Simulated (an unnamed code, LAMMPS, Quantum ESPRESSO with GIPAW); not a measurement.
# Reading the 17O spectrum of a model amorphous phosphorus-doped silica

The model is an amorphous phosphorus-doped silica of 40 atoms, P2Si11O27, relaxed by DFT. Its 17O parameters were calculated by GIPAW (PBE, shifts against liquid water), field gradients by PAW.

Simulated spectrum: 17O fast MAS, 11.7 T (67.6 MHz), central transition to second order, lines broadened by 12 ppm; rigid lattice, with dipolar and J couplings and satellite transitions left out.

δ (ppm), intensity and a bar:
```
      165       0.00 
      153       0.00 
      142       0.00 
      130       0.00 
      119       0.00 
      107       0.04 #
       95       0.09 ###
       84       0.15 #####
       72       0.27 ########
       60       0.27 ########
       49       0.33 ##########
       37       0.55 ################
       26       0.81 ########################
       14       1.00 ##############################
       11       1.00 ##############################
        2       0.95 ############################
       -9       0.83 #########################
      -21       0.79 ########################
      -33       0.69 #####################
      -44       0.57 #################
      -56       0.43 #############
      -67       0.31 #########
      -79       0.18 #####
      -91       0.09 ###
     -102       0.05 ##
     -114       0.03 #
     -126       0.03 #
     -137       0.02 
     -149       0.01 
     -160       0.01 
     -172       0.00 
     -184       0.00 
     -195       0.00 
     -207       0.00 
     -219       0.00 
     -230       0.00 
     -241       0.00
```

Well-separated maxima, weaker and overlapping ones left out (ppm: height): 11: 1.00.

| line | δ_iso (ppm) | \|C_Q\| (MHz) | η_Q |
| --- | --- | --- | --- |
| 1 | 114.8 | 5.11 | 0.13 |
| 2 | 97.6 | 7.46 | 0.28 |
| 3 | 87.7 | 8.64 | 0.20 |
| 4 | 85.9 | 3.12 | 0.43 |
| 5 | 84.7 | 8.06 | 0.13 |
| 6 | 82.4 | 7.57 | 0.30 |
| 7 | 78.2 | 8.87 | 0.16 |
| 8 | 74.4 | 8.75 | 0.12 |
| 9 | 74.1 | 8.05 | 0.24 |
| 10 | 73.4 | 6.27 | 0.68 |
| 11 | 63.0 | 5.57 | 0.43 |
| 12 | 62.1 | 6.57 | 0.47 |
| 13 | 56.8 | 6.47 | 0.45 |
| 14 | 55.1 | 5.91 | 0.24 |
| 15 | 50.0 | 6.47 | 0.20 |
| 16 | 49.3 | 6.51 | 0.41 |
| 17 | 47.0 | 6.43 | 0.36 |
| 18 | 46.3 | 6.11 | 0.29 |
| 19 | 45.5 | 6.03 | 0.27 |
| 20 | 44.7 | 7.54 | 0.17 |
| 21 | 44.7 | 6.63 | 0.08 |
| 22 | 43.1 | 7.30 | 0.20 |
| 23 | 39.0 | 6.69 | 0.00 |
| 24 | 38.6 | 5.86 | 0.29 |
| 25 | 37.9 | 6.56 | 0.38 |
| 26 | 33.7 | 6.73 | 0.20 |
| 27 | 32.1 | 7.02 | 0.10 |

Which structural unit stands behind each line?

In the model: non-bridging P-O: line 1; bridging P-O-Si: lines 2, 3, 5, 6, 7, 8, 9; non-bridging Si-O: line 4; bridging Si-O-Si: lines 10, 11, 12, 13, 14, 15, 16, 17, 18, 19, 20, 21, 22, 23, 24, 25, 26, 27. Some classes lie closer than the error of the calculation, or overlap, so these parameters alone don't settle every line.

| atom | surroundings | mean bond (Å) | bridge angle (°) | δ_iso (ppm) |
| --- | --- | --- | --- | --- |
| O39 | non-bridging P-O | 1.471 | - | 114.8 |
| O30 | bridging P-O-Si | 1.670 | 134 | 97.6 |
| O15 | bridging P-O-Si | 1.633 | 140 | 87.7 |
| O16 | non-bridging Si-O | 1.544 | - | 85.9 |
| O26 | bridging P-O-Si | 1.617 | 136 | 84.7 |
| O33 | bridging P-O-Si | 1.604 | 139 | 82.4 |
| O21 | bridging P-O-Si | 1.620 | 155 | 78.2 |
| O40 | bridging P-O-Si | 1.628 | 150 | 74.4 |
| O14 | bridging P-O-Si | 1.617 | 136 | 74.1 |
| O17 | bridging Si-O-Si | 1.635 | 120 | 73.4 |
| O20 | bridging Si-O-Si | 1.634 | 125 | 63.0 |
| O36 | bridging Si-O-Si | 1.661 | 127 | 62.1 |
| O28 | bridging Si-O-Si | 1.644 | 130 | 56.8 |
| O31 | bridging Si-O-Si | 1.650 | 130 | 55.1 |
| O22 | bridging Si-O-Si | 1.620 | 151 | 50.0 |
| O25 | bridging Si-O-Si | 1.639 | 133 | 49.3 |
| O19 | bridging Si-O-Si | 1.623 | 141 | 47.0 |
| O24 | bridging Si-O-Si | 1.633 | 144 | 46.3 |
| O29 | bridging Si-O-Si | 1.633 | 133 | 45.5 |
| O34 | bridging Si-O-Si | 1.644 | 159 | 44.7 |
| O27 | bridging Si-O-Si | 1.598 | 168 | 44.7 |
| O32 | bridging Si-O-Si | 1.642 | 154 | 43.1 |
| O18 | bridging Si-O-Si | 1.612 | 165 | 39.0 |
| O35 | bridging Si-O-Si | 1.616 | 143 | 38.6 |
| O38 | bridging Si-O-Si | 1.615 | 144 | 37.9 |
| O37 | bridging Si-O-Si | 1.627 | 153 | 33.7 |
| O23 | bridging Si-O-Si | 1.618 | 171 | 32.1 |

Non-bridging oxygens have smaller couplings than bridging ones (mean P_Q 4.2 against 7.1 MHz). Over the 18 sites of class bridging Si-O-Si, δ_iso falls with the mean bridging angle, by 0.55 ppm for each degree (correlation -0.79). The shares of structural units belong to this one small cell, cooled at 100 K/ps, and are not those of a real glass. In tests on four oxide crystals this set-up gave field gradients 4 to 9 % above those of a second PAW code at oxygen, and 6 % below at Al in corundum. The response used a single k-point, (¼, ¼, ¼). In tests on three oxide cells of about 25 atoms that left errors of 1 to 3.5 ppm on Si and Al, under 1 ppm on B, Li and H and 5 to 12 ppm on O (r.m.s., against a shifted 2×2×2 mesh); other nuclei were not tested. Spans missed by up to 10 ppm on Si and Al and by tens of ppm on O, so none are given for anions. The reference line of 17O has a scatter of 5.0 ppm. With no modifier, H or F in the cell, an oxygen on one silicon alone is a defect left by the quench.

Measured cost of this study's runs, whether or not they are used above (PBE, Si11P2O27, 40 atoms), on shared hosts:

| program | run | k-mesh | cutoff | hardware | wall time |
| --- | --- | --- | --- | --- | --- |
| unnamed code | SCF and fields at the nuclei | 2×2×2 | 420 eV | 4 threads of Arm Neoverse V1 | 22 s |

Each time is that of one step. Some steps read the files of earlier runs, which need not all be listed here.

[Logs are printed without paths, hosts, clocks, repeated set-up lines and the standing remarks that a program may print on its own settings, such as how far it seeks lower states.]

[Hosts, paths, dates, database ids (printed as entryN), source tags and the programs' standing remarks are cut or masked in the printed files.]

[Where a shifted k mesh is named, it is that of the shielding runs; field gradients and relaxations by the unnamed code can have run on the unshifted mesh.]

[This study's Quantum ESPRESSO runs used a patched development version (8.0dev).]
